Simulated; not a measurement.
**TiTeS monolayer, Janus under uniaxial strain along a, the zigzag direction, with the width clamped**

Aim: how do the optical modes of TiTeS monolayer, Janus shift and split under this strain?

Method: DFT PBEsol, scalar-relativistic, plane waves, PAW; PAW set soft_1.

Report form: the programs' logs are mostly left out.

## (1) Set-up

The cell holds 3 atoms: 1 Ti, 1 S and 1 Te. Cell: a = 3.500 Å, b = 3.500 Å, c = 30.000 Å, α = 90.0°, β = 90.0°, γ = 120.0°. Vacuum lies along c. The height across the vacuum is the one that the program set for its solve, not the one typed.

## (2) A rough relaxation first

The start is far from rest, so a relaxation with loose tolerances brings it close first. The program lengthens the typed cell of 20.0 Å along the normal to 30.0 Å, as its cut-off of the electrostatics needs, and moves no atom.

File input.yaml:

```yaml
crystal:
  lattice:
    - [3.5, 0.0, 0.0]
    - [-1.75, 3.03109, 0.0]
    - [0.0, 0.0, 20.0]
  atoms:
    - { symbol: Ti, position: [0.0, 0.0, 0.5] }
    - { symbol: S, position: [0.333333, 0.666667, 0.575] }
    - { symbol: Te, position: [0.666667, 0.333333, 0.42] }
  periodic: [true, true, false]
kpoints:
  mp_grid: { grid: [6, 6, 1] }
hamiltonian:
  xc: pbesol
  pseudopotentials: { kind: paw, paw: { folder: soft_1 }, xc_functional: pbe }
scf:
  occupations: { method: gaussian, width: 0.1 }
output:
  forces: true
  stress: true
  eigenvalues: true
relax:
  adjacent_minimum: "off"
  f_tol: 0.05
  max_steps: 80
  cell: { stress_2d_tol: 0.02 }
```

On the command line:

```console
$ dft run input.yaml --threads 4 --pin off --max-ram 16384MiB --backend cpu --events-out ev --progress --plain --runs-dir out
```

It took 17 s on 4 threads of Arm Neoverse V1, shared host; peak memory 0.59 GiB.

Relaxation path:

```csv
step,energy less that of the first step (eV),largest force component (eV/Å),volume (Å³)
1,0.0000,4.3289,318.26
2,-0.5873,0.6370,321.37
3,-0.6199,0.2255,326.11
4,-0.6232,0.0162,324.97
5,-0.6233,0.0037,324.60
6,-0.6233,0.0000,324.46
7*,-0.6236,0.0001,324.46
```

Relaxation steps marked * repeat the geometry before them on a plane-wave basis chosen anew for their cell, so energy and pressure can jump there.

The run keeps the 6 symmetry operations that it works with, so distortions that break them were not tested.

```csv
cell as run,before,after,change
a (Å),3.500,3.534,+1.0 %
b (Å),3.500,3.534,+1.0 %
```

The atoms that moved most (Å, along periodic axes as changes of fractional coordinates times the final cell, across vacuum about the mean position):

```csv
atom,dx,dy,dz,length
Ti1,0.000,0.000,0.188,0.188
Te3,0.000,0.000,-0.096,0.096
S2,0.000,0.000,-0.092,0.092
```

Final coordinates:

```cif
data_structure
_symmetry_space_group_name_H-M 'P 1'
_symmetry_Int_Tables_number 1
_cell_length_a 3.5339
_cell_length_b 3.5339
_cell_length_c 30.0000
_cell_angle_alpha 90.000
_cell_angle_beta 90.000
_cell_angle_gamma 120.000
_cell_volume 324.46
loop_
_atom_site_label
_atom_site_type_symbol
_atom_site_fract_x
_atom_site_fract_y
_atom_site_fract_z
_atom_site_occupancy
Ti1 Ti 0.00000 0.00000 0.33960 1
S2 S 0.33333 0.66667 0.38026 1
Te3 Te 0.66667 0.33333 0.27681 1
```

Numbers from this step:

```
gap on the k-mesh : 0 eV
area per atom     : 3.605 Å²
```

The relaxation ends with a largest force component of 7.1e-5 eV/Å.

## (3) Relaxation

The cell and atoms are relaxed, since residual forces and stress would shift the frequencies.

input.yaml, the sections that differ from step 2:

```yaml
crystal:
  lattice:
    - [3.5338809099, 0.0, 0.0]
    - [-1.766940455, 3.060430642, 0.0]
    - [0.0, 0.0, 30.0]
  atoms:
    - { symbol: Ti, position: [0.0, 0.0, 0.3395998532] }
    - { symbol: S, position: [0.3333333333, 0.6666666667, 0.38025988] }
    - { symbol: Te, position: [0.6666666667, 0.3333333333, 0.2768069335] }
  periodic: [true, true, false]
kpoints:
  mp_grid: { grid: [15, 15, 1] }
relax:
  adjacent_minimum: "off"
  f_tol: 0.005
  max_steps: 80
  cell: { stress_2d_tol: 0.02 }
# hamiltonian, scf, output: as in step 2
```

It took 34 s on 4 threads; peak memory 0.7 GiB.

The steps of the relaxation:

```csv
step,energy less that of the first step (eV),largest force component (eV/Å),volume (Å³)
1,0.0000,0.0414,324.46
2,-0.0006,0.0714,322.61
3,-0.0009,0.0163,322.35
4,-0.0010,0.0012,321.90
5*,-0.0009,0.0012,321.90
```

Relaxation steps marked * repeat the geometry before them on a plane-wave basis chosen anew for their cell, so energy and pressure can jump there.

The run keeps the 6 symmetry operations that it works with, so distortions that break them were not tested.

```csv
cell as run,before,after,change
a (Å),3.534,3.520,-0.4 %
b (Å),3.534,3.520,-0.4 %
```

The atoms that moved most (Å, along periodic axes as changes of fractional coordinates times the final cell, across vacuum about the mean position):

```csv
atom,dx,dy,dz,length
S2,0.000,0.000,0.011,0.011
Te3,0.000,0.000,-0.010,0.010
```

The relaxed structure:

```xyz
3
Lattice="3.5200 0.0000 0.0000 -1.7600 3.0484 0.0000 0.0000 0.0000 30.0000" Properties=species:S:1:pos:R:3
Ti    0.0000    0.0000   10.1872
S     0.0000    2.0322   11.4189
Te    1.7600    1.0161    8.2939
```

This step gave:

```
area per atom : 3.577 Å²
```

The relaxation ends with a largest force component of 0.0012 eV/Å.

## (4) Tight relaxation

Phonons need small forces and stress, so the relaxation is finished with tight tolerances on 15×15×1 k points.

File input.yaml:

```yaml
crystal:
  lattice:
    - [3.5199590756, 0.0, 0.0]
    - [-1.7599795378, 3.0483739797, 0.0]
    - [0.0, 0.0, 30.0]
  atoms:
    - { symbol: Ti, position: [0.0, 0.0, 0.3395746393] }
    - { symbol: S, position: [0.3333333333, 0.6666666667, 0.3806300945] }
    - { symbol: Te, position: [0.6666666667, 0.3333333333, 0.276461933] }
  periodic: [true, true, false]
kpoints:
  mp_grid: { grid: [15, 15, 1] }
hamiltonian:
  xc: pbesol
  pseudopotentials: { kind: paw, paw: { folder: soft_1 }, xc_functional: pbe }
scf:
  occupations: { method: methfessel_paxton, width: 0.2 }
output:
  forces: true
  stress: true
  eigenvalues: true
  write_density: true
  write_potential: true
  elf: true
  volumetric_format: npy
relax:
  adjacent_minimum: "off"
  f_tol: 0.001
  max_steps: 60
  cell: { stress_2d_tol: 0.002 }
```

Wall time 33 s (4 threads); peak memory 0.7 GiB; 2.2 min of CPU time.

Little changed from the start: no atom moved by 0.005 Å and no cell edge by 0.1 %.

This step gave:

- area per atom: 3.578 Å²

Electrostatic potential energy in the ac plane at fractional y = 0.333, with atoms of Te within 0.2 Å of it. With pseudopotentials it is smooth inside the atoms' cores, unlike the true potential.

Ten even steps from '0' (-14 eV) to '9' (0 eV), each cell a mean:
```
99999999999999
99999999999999
99999999999999
99999999999999
99999999999999
99999999999999
99999999999999
99999999999999
99999999999999
99999999999999
99999999999999
99999999999999
99999999999999
99999999999999
65556789999988
42113567888775
55555432222223
47775200355100
89999887666678
99999999999999
99999999999999
99999999999999
99999999999999
99999999999999
```
Columns run along a (3.5 Å; values clipped at the 3rd and 97th percentile), rows up along c (30.0 Å). Atoms in or near the plane, at fractional coordinates: Te at (0.67, 0.28).

Valence density in the ac plane at fractional y = 0.333, with atoms of Te within 0.2 Å of it. It is the smooth field of the valence electrons, not physical close to the nuclei.

Ten steps, logarithmic in the rise over the least value, from '0' (0 e/Å³) to '9' (10 e/Å³), each cell a mean:
```
00000000000000
00000000000000
00000000000000
00000000000000
00000000000000
00000000000000
00000000000000
00000000000000
00000000000000
00000000000000
00000000000000
00000000000000
00000000000000
00000000000000
23332211000011
23332211111112
22222234566533
22112347999864
00000111222211
00000000000000
00000000000000
00000000000000
00000000000000
00000000000000
```
Columns run along a (3.5 Å), rows up along c (30.0 Å). Atoms in or near the plane, at fractional coordinates: Te at (0.67, 0.28).

ELF in the ac plane at fractional y = 0.333, with atoms of Te within 0.2 Å of it. It is the smooth field of the valence electrons, not physical close to the nuclei.

Values, 24 rows by 14 columns, each cell a mean:
```
0.00 0.00 0.00 0.00 0.00 0.00 0.00 0.00 0.00 0.00 0.00 0.00 0.00 0.00
0.00 0.00 0.00 0.00 0.00 0.00 0.00 0.00 0.00 0.00 0.00 0.00 0.00 0.00
0.00 0.00 0.00 0.00 0.00 0.00 0.00 0.00 0.00 0.00 0.00 0.00 0.00 0.00
0.00 0.00 0.00 0.00 0.00 0.00 0.00 0.00 0.00 0.00 0.00 0.00 0.00 0.00
0.00 0.00 0.00 0.00 0.00 0.00 0.00 0.00 0.00 0.00 0.00 0.00 0.00 0.00
0.00 0.00 0.00 0.00 0.00 0.00 0.00 0.00 0.00 0.00 0.00 0.00 0.00 0.00
0.00 0.00 0.00 0.00 0.00 0.00 0.00 0.00 0.00 0.00 0.00 0.00 0.00 0.00
0.00 0.00 0.00 0.00 0.00 0.00 0.00 0.00 0.00 0.00 0.00 0.00 0.00 0.00
0.00 0.00 0.00 0.00 0.00 0.00 0.00 0.00 0.00 0.00 0.00 0.00 0.00 0.00
0.00 0.00 0.00 0.00 0.00 0.00 0.00 0.00 0.00 0.00 0.00 0.00 0.00 0.00
0.00 0.00 0.00 0.00 0.00 0.00 0.00 0.00 0.00 0.00 0.00 0.00 0.00 0.00
0.00 0.00 0.00 0.00 0.00 0.00 0.00 0.00 0.00 0.00 0.00 0.00 0.00 0.00
0.00 0.01 0.01 0.01 0.00 0.00 0.00 0.00 0.00 0.00 0.00 0.00 0.00 0.00
0.19 0.26 0.30 0.29 0.22 0.13 0.06 0.01 0.01 0.00 0.00 0.01 0.03 0.09
0.68 0.77 0.80 0.79 0.72 0.58 0.36 0.13 0.05 0.03 0.03 0.09 0.24 0.47
0.28 0.30 0.31 0.31 0.29 0.26 0.22 0.18 0.16 0.16 0.16 0.17 0.20 0.24
0.40 0.27 0.19 0.22 0.35 0.46 0.51 0.49 0.44 0.41 0.42 0.47 0.51 0.50
0.56 0.39 0.23 0.29 0.51 0.57 0.50 0.32 0.19 0.15 0.16 0.26 0.43 0.55
0.32 0.12 0.05 0.07 0.23 0.47 0.65 0.74 0.76 0.77 0.76 0.75 0.70 0.58
0.02 0.01 0.00 0.00 0.01 0.04 0.10 0.18 0.23 0.25 0.24 0.20 0.14 0.07
0.00 0.00 0.00 0.00 0.00 0.00 0.00 0.00 0.00 0.01 0.00 0.00 0.00 0.00
0.00 0.00 0.00 0.00 0.00 0.00 0.00 0.00 0.00 0.00 0.00 0.00 0.00 0.00
0.00 0.00 0.00 0.00 0.00 0.00 0.00 0.00 0.00 0.00 0.00 0.00 0.00 0.00
0.00 0.00 0.00 0.00 0.00 0.00 0.00 0.00 0.00 0.00 0.00 0.00 0.00 0.00
```
Columns run along a (3.5 Å), rows up along c (30.0 Å). Atoms in or near the plane, at fractional coordinates: Te at (0.67, 0.28).

The largest force component left is 0.10 meV/Å, within the tolerances set.

## (5) Modes at rest

The force constants come from the linear response of the density to a displacement.

The modes at rest are the reference of the series.

input.yaml, the sections that differ from step 4:

```yaml
crystal:
  lattice:
    - [3.5206158462, 0.0, 0.0]
    - [-1.7603079231, 3.0489427598, 0.0]
    - [0.0, 0.0, 30.0]
  atoms:
    - { symbol: Ti, position: [0.0, 0.0, 0.3395603608] }
    - { symbol: S, position: [0.3333333333, 0.6666666667, 0.3806069914] }
    - { symbol: Te, position: [0.6666666667, 0.3333333333, 0.2764993147] }
  periodic: [true, true, false]
output:
  eigenvalues: true
phonons:
  method: dfpt
# kpoints, hamiltonian, scf: as in step 4
# relax: removed
```

It took 1.8 min on 4 threads; peak memory 1.8 GiB; 7.1 min of CPU time.

This step gave:

* sum-rule residual before enforcement: 5.86e-5 eV/Å²
* point group: 3m
* highest optical mode at the zone centre (no LO-TO term): 367.9 cm⁻¹
* lowest optical zone-centre mode: 120.4 cm⁻¹

Patterns of degenerate modes are one choice out of their space. The modes at Γ (shares of kinetic energy by element, %):

```csv
mode,frequency (cm⁻¹),symmetry,Ti %,S %,Te %
1,0.0,acoustic,23,15,61
2,0.0,acoustic,23,15,61
3,0.0,acoustic,23,15,61
4,120.4,E,39,23,38
5,120.4,E,39,23,38
6,205.0,A1,18,46,36
7,265.0,E,38,62,0
8,265.0,E,38,62,0
9,367.9,A1,59,38,3
```

Displacements in mode 4 (120.4 cm⁻¹), the largest set to 1:
```
Ti1 -0.14  1.00  0.00
S2  -0.13  0.93  0.00
Te3  0.08 -0.61  0.00
```

Displacements in mode 7 (265.0 cm⁻¹), the largest set to 1:
```
Ti1  0.01 -0.64  0.00
S2  -0.01  1.00  0.00
Te3  0.00 -0.01  0.00
```

Before it was imposed, the acoustic sum rule was missed by 5.9e-5 eV/Å². Small misses are needed for a sound result but don't prove that mesh and cutoff are converged. The lowest optical mode is real, 120 cm⁻¹.

## (6) Relaxation of a member: uniaxial strain of +5 % along a, the zigzag direction, with the width clamped

The cell takes a uniaxial strain of +5 % along a, the zigzag direction, with the width clamped. The cell is held, and the atoms relax in it.

input.yaml, the sections that differ from step 5:

```yaml
crystal:
  lattice:
    - [3.6966466386, 0.0, 0.0]
    - [-1.8483233193, 3.0489427598, 0.0]
    - [0.0, 0.0, 30.0]
  atoms:
    - { symbol: Ti, position: [-0.0013988866, -0.0027977733, 0.339814104] }
    - { symbol: S, position: [0.3372427165, 0.6744854329, 0.3793032529] }
    - { symbol: Te, position: [0.6641561701, 0.3283123403, 0.27754931] }
  periodic: [true, true, false]
output:
  forces: true
  stress: true
  eigenvalues: true
relax:
  adjacent_minimum: "off"
  f_tol: 0.001
  max_steps: 60
# kpoints, hamiltonian, scf: as in step 5
# phonons: removed
```

It took 78 s on 4 threads; peak memory 0.88 GiB; 5.1 min of CPU time.

The steps of the relaxation:

```csv
step,energy less that of the first step (eV),largest force component (eV/Å)
1,0.0000,0.0892
2,-0.0003,0.0878
3,-0.0008,0.0160
4,-0.0008,0.0066
5,-0.0008,0.0020
6,-0.0008,0.0001
```

Forces are held to the 2 operations that the run works with; a distortion that breaks them can't arise in this run.

The atoms that moved most (Å):

```csv
atom,dx,dy,dz,length
S2,0.000,0.006,-0.009,0.011
Te3,0.000,-0.003,0.007,0.008
```

Final coordinates:

```xyz
3
Lattice="3.6966 0.0000 0.0000 -1.8483 3.0489 0.0000 0.0000 0.0000 30.0000" Properties=species:S:1:pos:R:3
Ti    0.0000   -0.0108   10.1965
S     0.0000    2.0620   11.3696
Te    1.8483    0.9977    8.3339
```

This step gave:

```yaml
area_per_atom: 3.757 Å²
```

The largest force component left is 0.054 meV/Å.

## (7) Modes of this member: uniaxial strain of +5 % along a, the zigzag direction, with the width clamped

The zone-centre modes follow for uniaxial strain of +5 % along a, the zigzag direction, with the width clamped.

input.yaml, the sections that differ from step 6:

```yaml
crystal:
  lattice:
    - [3.6966466386, 0.0, 0.0]
    - [-1.8483233193, 3.0489427598, 0.0]
    - [0.0, 0.0, 30.0]
  atoms:
    - { symbol: Ti, position: [-0.0017673755, -0.003534751, 0.3398825491] }
    - { symbol: S, position: [0.3381514638, 0.6763029275, 0.3789881344] }
    - { symbol: Te, position: [0.6636159117, 0.3272318234, 0.2777959834] }
  periodic: [true, true, false]
output:
  eigenvalues: true
phonons:
  method: dfpt
# kpoints, hamiltonian, scf: as in step 6
# relax: removed
```

Elapsed: 2.9 min, on 4 threads; peak memory 2 GiB.

This step gave:

```
sum-rule residual before enforcement                    : 3.57e-5 eV/Å²
point group                                             : m
highest optical mode at the zone centre (no LO-TO term) : 348.3 cm⁻¹
lowest optical zone-centre mode                         : 115.0 cm⁻¹
```

Patterns of degenerate modes are one choice out of their space. Modes at Γ, with each element's share of the kinetic energy:

```csv
mode,frequency (cm⁻¹),symmetry,Ti %,S %,Te %
1,0.0,acoustic,23,15,61
2,0.0,acoustic,23,15,61
3,0.0,acoustic,23,15,61
4,115.0,A'',42,19,38
5,118.4,A',42,20,38
6,202.2,A',17,47,36
7,253.1,A',35,65,0
8,254.3,A'',35,65,0
9,348.3,A',59,38,3
```

The lowest optical mode is real, 115 cm⁻¹, and the highest lies at 348.3 cm⁻¹.

Between step 5 and this run (strain 5 %) the value for the highest optical mode at the zone centre (no LO-TO term) moves from 368 cm⁻¹ to 348 cm⁻¹ (-5 %).

(Part 1 of 2 ends here.)

[Logs are printed without paths, hosts, clocks, repeated set-up lines and the standing remarks that a program may print on its own settings, such as how far it seeks lower states.]

[Hosts, paths, dates, database ids (printed as entryN), source tags and the programs' standing remarks are cut or masked in the printed files.]
